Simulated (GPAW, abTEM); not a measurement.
# Does bonding show in the electron microscope? Janus ZrSeS monolayer

Question: image and diffraction simulations usually add up neutral spherical atoms. How large is the error for a Janus ZrSeS monolayer, in scanning-probe images and phase-contrast images?

The sheet lies in the middle of a cell with vacuum above and below. All numbers are calculated.

## 1. Find the equilibrium geometry

The density hangs on the geometry, so the atoms and the in-plane cell are relaxed first, with the symmetry held. The cutoff is set higher than for the density because stress converges slowly with plane waves.

Settings: GPAW 26.7.0, PBE, 750 eV, 7×7×1 k-points, Fermi–Dirac width 0.05 eV, BFGS to 0.02 eV/Å.

```text
cell
1.0
     3.680000000    0.000000000    0.000000000
    -1.840000000    3.186973486    0.000000000
     0.000000000   -0.000000000   12.100000000
Zr S Se
1 1 1
Direct
0.000000000 0.000000000 0.500000000
0.666666667 0.333333333 0.619834711
0.333333333 0.666666667 0.380165289
```

```console
$ OMP_NUM_THREADS=1 mpirun -n 4 gpaw python run.py > gpaw.log
```

```text
BFGS:    0      -19.175388        2.052434
BFGS:    1      -19.297047        1.382013
BFGS:    2      -19.400919        0.190977
BFGS:    3      -19.403109        0.121842
BFGS:    4      -19.403596        0.082377
BFGS:    5      -19.403906        0.034264
BFGS:    6      -19.403960        0.017205
cell  3.7444 3.7444 12.1000  90.00 90.00 120.00
volume 146.919 A^3, largest force 0.009 eV/A, largest stress 0.06 GPa
```

After 6 steps the area has changed by +3.5 % and the energy by -0.229 eV; the largest stress left is 0.06 GPa (averaged over the vacuum too). It took 76 s on 4 cores of Arm Neoverse N1 (shared host), peak memory 1.1 GiB.

Shortest distances after relaxation: S–Zr 2.566 Å, Se–Zr 2.710 Å, S–Se 3.711 Å, S–S 3.744 Å.

## 2. The all-electron density

Fast electrons feel the potential of the nuclei and of all the electrons, so the PAW density is rebuilt with its core regions. Subtracting spherical free atoms from the same code cancels the cores and leaves the deformation density Δρ, the part due to bonding.

Settings: PBE, 600 eV, 8×8×1 k-points, Fermi–Dirac width 0.05 eV; primitive cell of 3 atoms.

```console
$ OMP_NUM_THREADS=1 mpirun -n 4 gpaw python run.py > gpaw.log
```

```text
|iter:   1|       0s |  -19.990026 | +0.36 |       |
|iter:   2|       1s |  -19.860509 | -1.38 | -1.05 |
|iter:   3|       2s |  -19.418794 | -1.10 | -1.10 |
...
|iter:   9|       8s |  -19.401780c| -5.74 | -3.59 |
|iter:  10|       9s |  -19.401780c| -6.90 | -4.41c|
|iter:  11|       9s |  -19.401780c| -7.49c| -5.06c|
```

```text
grid (48, 48, 140)  electrons 90.000  moved by bonding 0.766 e
deformation density beyond 0.5 A of the nuclei: max 0.123, min -0.148 e/A^3
atom        x       y       z   Voronoi charge  moment
Zr1    0.0000  0.0000  0.5069      0.365       0.00
S 2    0.6667  0.3333  0.6212     -0.207       0.00
Se3    0.3333  0.6667  0.3719     -0.159       0.00
mean inner potential of superposed free atoms 7.840 V
total magnetic moment 0.000 muB
```

Deformation density in a plane through the shortest contact of the Zr atom at the origin, in 0.01 e/Å³ (clipped at ±99); x from -1.6 to 4.2 Å, y from 2.4 down to -2.4 Å:

```text
  6  11   6   .   .  -3   0   0  -1  -1  -1   0   0   0   0   0
  1   6   5   1   4   5   2   0  -1  -1  -1  -1   0   0   0   0
 -1   2   5   9  12   9   3   0  -1  -1  -1  -1   0   0   0   0
  1   0   1   5   8   4  -1  -2  -1   0   0   0   0   0   0   0
  3  -1  -5  -2   7  -1  -7  -2   2   3   0   0   1   0   0   0
  6   3  -3  -7   .  -4  -2   2   8   7  -2   .   1   1   0  -1
 10   7   7   .   .   .   8   6  12   8   .   .   .   0   0  -1
  8   5  -1  -7   .  -5  -4   2   8   6  -3   .   1   1   0  -1
  4   1  -5  -4   7   1  -6  -1   3   6   7  11   9   3   0  -1
  0   0  -1   3   7   5   1   0   1   3   7  11   7   1  -1  -1
 -1   0   2   7  10   8   5   2   0  -2  -1   5   1  -5  -3   0
 -1   0   1   3   1   0   4   5   1  -5  -6   6  -1  -6  -1   5
 -1  -1  -1  -3   .  -6   0   9   6   4   2   .   .   6   5  11
```

Atoms in or within 0.15 Å of the plane: Zr (0.0, 0.0), S (2.6, 0.0) Å. Dots mark points within about 0.45 Å of a nucleus; large values next to them are atomic features.

S gains most (-0.21 e) and Zr loses most (+0.36 e), as electronegativity suggests. Such charges fall far short of formal ones, since overlapping free atoms already put density on their neighbours. Along the shortest contact from the Zr atom at the map's origin, Zr–S at 2.57 Å, Δρ is +0.10 e/Å³ at the midpoint and highest, +0.12, 1.61 Å from Zr (points within 0.5 Å of a nucleus left out): a bond charge, the mark of covalency, pulled towards S. At the midpoints of other shortest contacts it is +0.09 (Zr–Se, 2.71 Å) e/Å³. Point values carry grid noise of about 0.01 e/Å³. The printed inner potential is divided by a volume that includes the vacuum. The run needed 11 iterations, 17 s.

## 3. The functional ladder

The same geometry is run with other functionals, to see whether the bonding signal is larger than the spread between approximations. Free atoms are LDA for LDA and PBE otherwise; meta-GGAs and hybrids keep PBE cores. Any other changed setting is in the row's label.

```
   run  q(S) (e)  moved (e)     time
   PBE    -0.207      0.766     17 s
   LDA    -0.196      0.728     16 s
r2SCAN    -0.241      0.853  2.2 min
```

The charge moved by bonding spans 0.728 to 0.853 e. Times are from shared hosts.

## 4. Scanning probe: integrated centre of mass and ABF

The integrated centre-of-mass signal follows the projected potential of a thin sample, so it responds to any shift of charge; annular bright field is given beside it. The probe is focused on the sheet.

Settings: abTEM 1.0.9, 60 kV, 4×2×1 cells, grid 108×94, 12 slices, atoms at rest, semi-angle 30 mrad, ABF 15–30 mrad, Gaussian source blur σ = 0.35 Å; iCOM in arbitrary units. Columns, named by their atoms per repeat: Zr (0.00, 0.00), Se (0.00, 2.16), S (1.87, 1.08), void (2.50, 0.00) Å; 'void' is a point in the widest open channel.

| column | iCOM − void, atoms | bonded | change (%) | ABF, atoms (%) | bonded (%) |
| --- | --- | --- | --- | --- | --- |
| Zr | 0.0193 | 0.0200 | +3.4 | 70.94 | 70.91 |
| Se | 0.0139 | 0.0138 | -0.8 | 71.67 | 71.67 |
| S | 0.0078 | 0.0076 | -3.1 | 72.54 | 72.54 |

Against the void, S changes by -3.1 % and Zr by +3.4 %. The order follows the charges (means per atom -0.21 and +0.36 e): this fits screening by gained electrons and unscreening by lost ones, though Voronoi charges are only a rough guide. At these points the largest ABF change is 0.037 % of the beam. Time: 11 s.

## 5. Phase-contrast images through focus

Defocus sets how strongly, and with which sign, the lens passes each spatial frequency; bonding changes the potential mostly at the lowest ones. Defocus counts from the exit plane, 5.8 Å below the sheet's middle.

Settings: abTEM 1.0.9, 60 kV, 3×2×1 cells, grid 141×164, 12 slices, atoms at rest, Cs 10 μm, focal spread 30 Å, aperture 35 mrad; positive defocus is underfocus. Intensity relative to vacuum, independent atoms / with bonding. Columns, named by their atoms per repeat: Zr (0.00, 0.00), Se (0.00, 2.16), S (1.87, 1.08), void (2.50, 0.00) Å; 'void' is a point in the widest open channel.

| defocus (Å) | Zr | Se | S | void |
| --- | --- | --- | --- | --- |
| -200 | 0.835 / 0.837 | 0.776 / 0.774 | 0.727 / 0.725 | 1.102 / 1.102 |
| -130 | 1.345 / 1.358 | 1.237 / 1.234 | 1.167 / 1.161 | 0.863 / 0.862 |
| 40 | 0.912 / 0.909 | 0.960 / 0.961 | 0.980 / 0.982 | 1.017 / 1.017 |
| 130 | 1.174 / 1.163 | 1.259 / 1.265 | 1.331 / 1.340 | 0.865 / 0.865 |
| 200 | 0.742 / 0.737 | 0.759 / 0.759 | 0.818 / 0.820 | 1.105 / 1.106 |

The largest change at any listed point, and its share of that image's contrast range (maximum minus minimum): 0.002 (1 %) at -200 Å, 0.013 (3 %) at -130 Å, 0.003 (3 %) at 40 Å, 0.011 (2 %) at 130 Å, 0.005 (1 %) at 200 Å.

## 6. Answer

Putting the DFT potential in place of independent atoms changes iCOM column contrast by -3.1 to +3.4 % and phase contrast by up to 3 % of its range. The shortest bond, Zr–S, has Δρ = +0.10 e/Å³ at its midpoint, a covalent bond charge. Limits: the bonding term is static and added to Lobato atoms; no inelastic scattering; no dipole correction for the polar sheet.

[Outputs are excerpts: Python notices, other lines and further rows are left out; steps that failed or that the build refused (PBEsol, TPSS) are not shown.]

[Logs are printed without paths, hosts, clocks, repeated set-up lines and the standing remarks that a program may print on its own settings, such as how far it seeks lower states.]
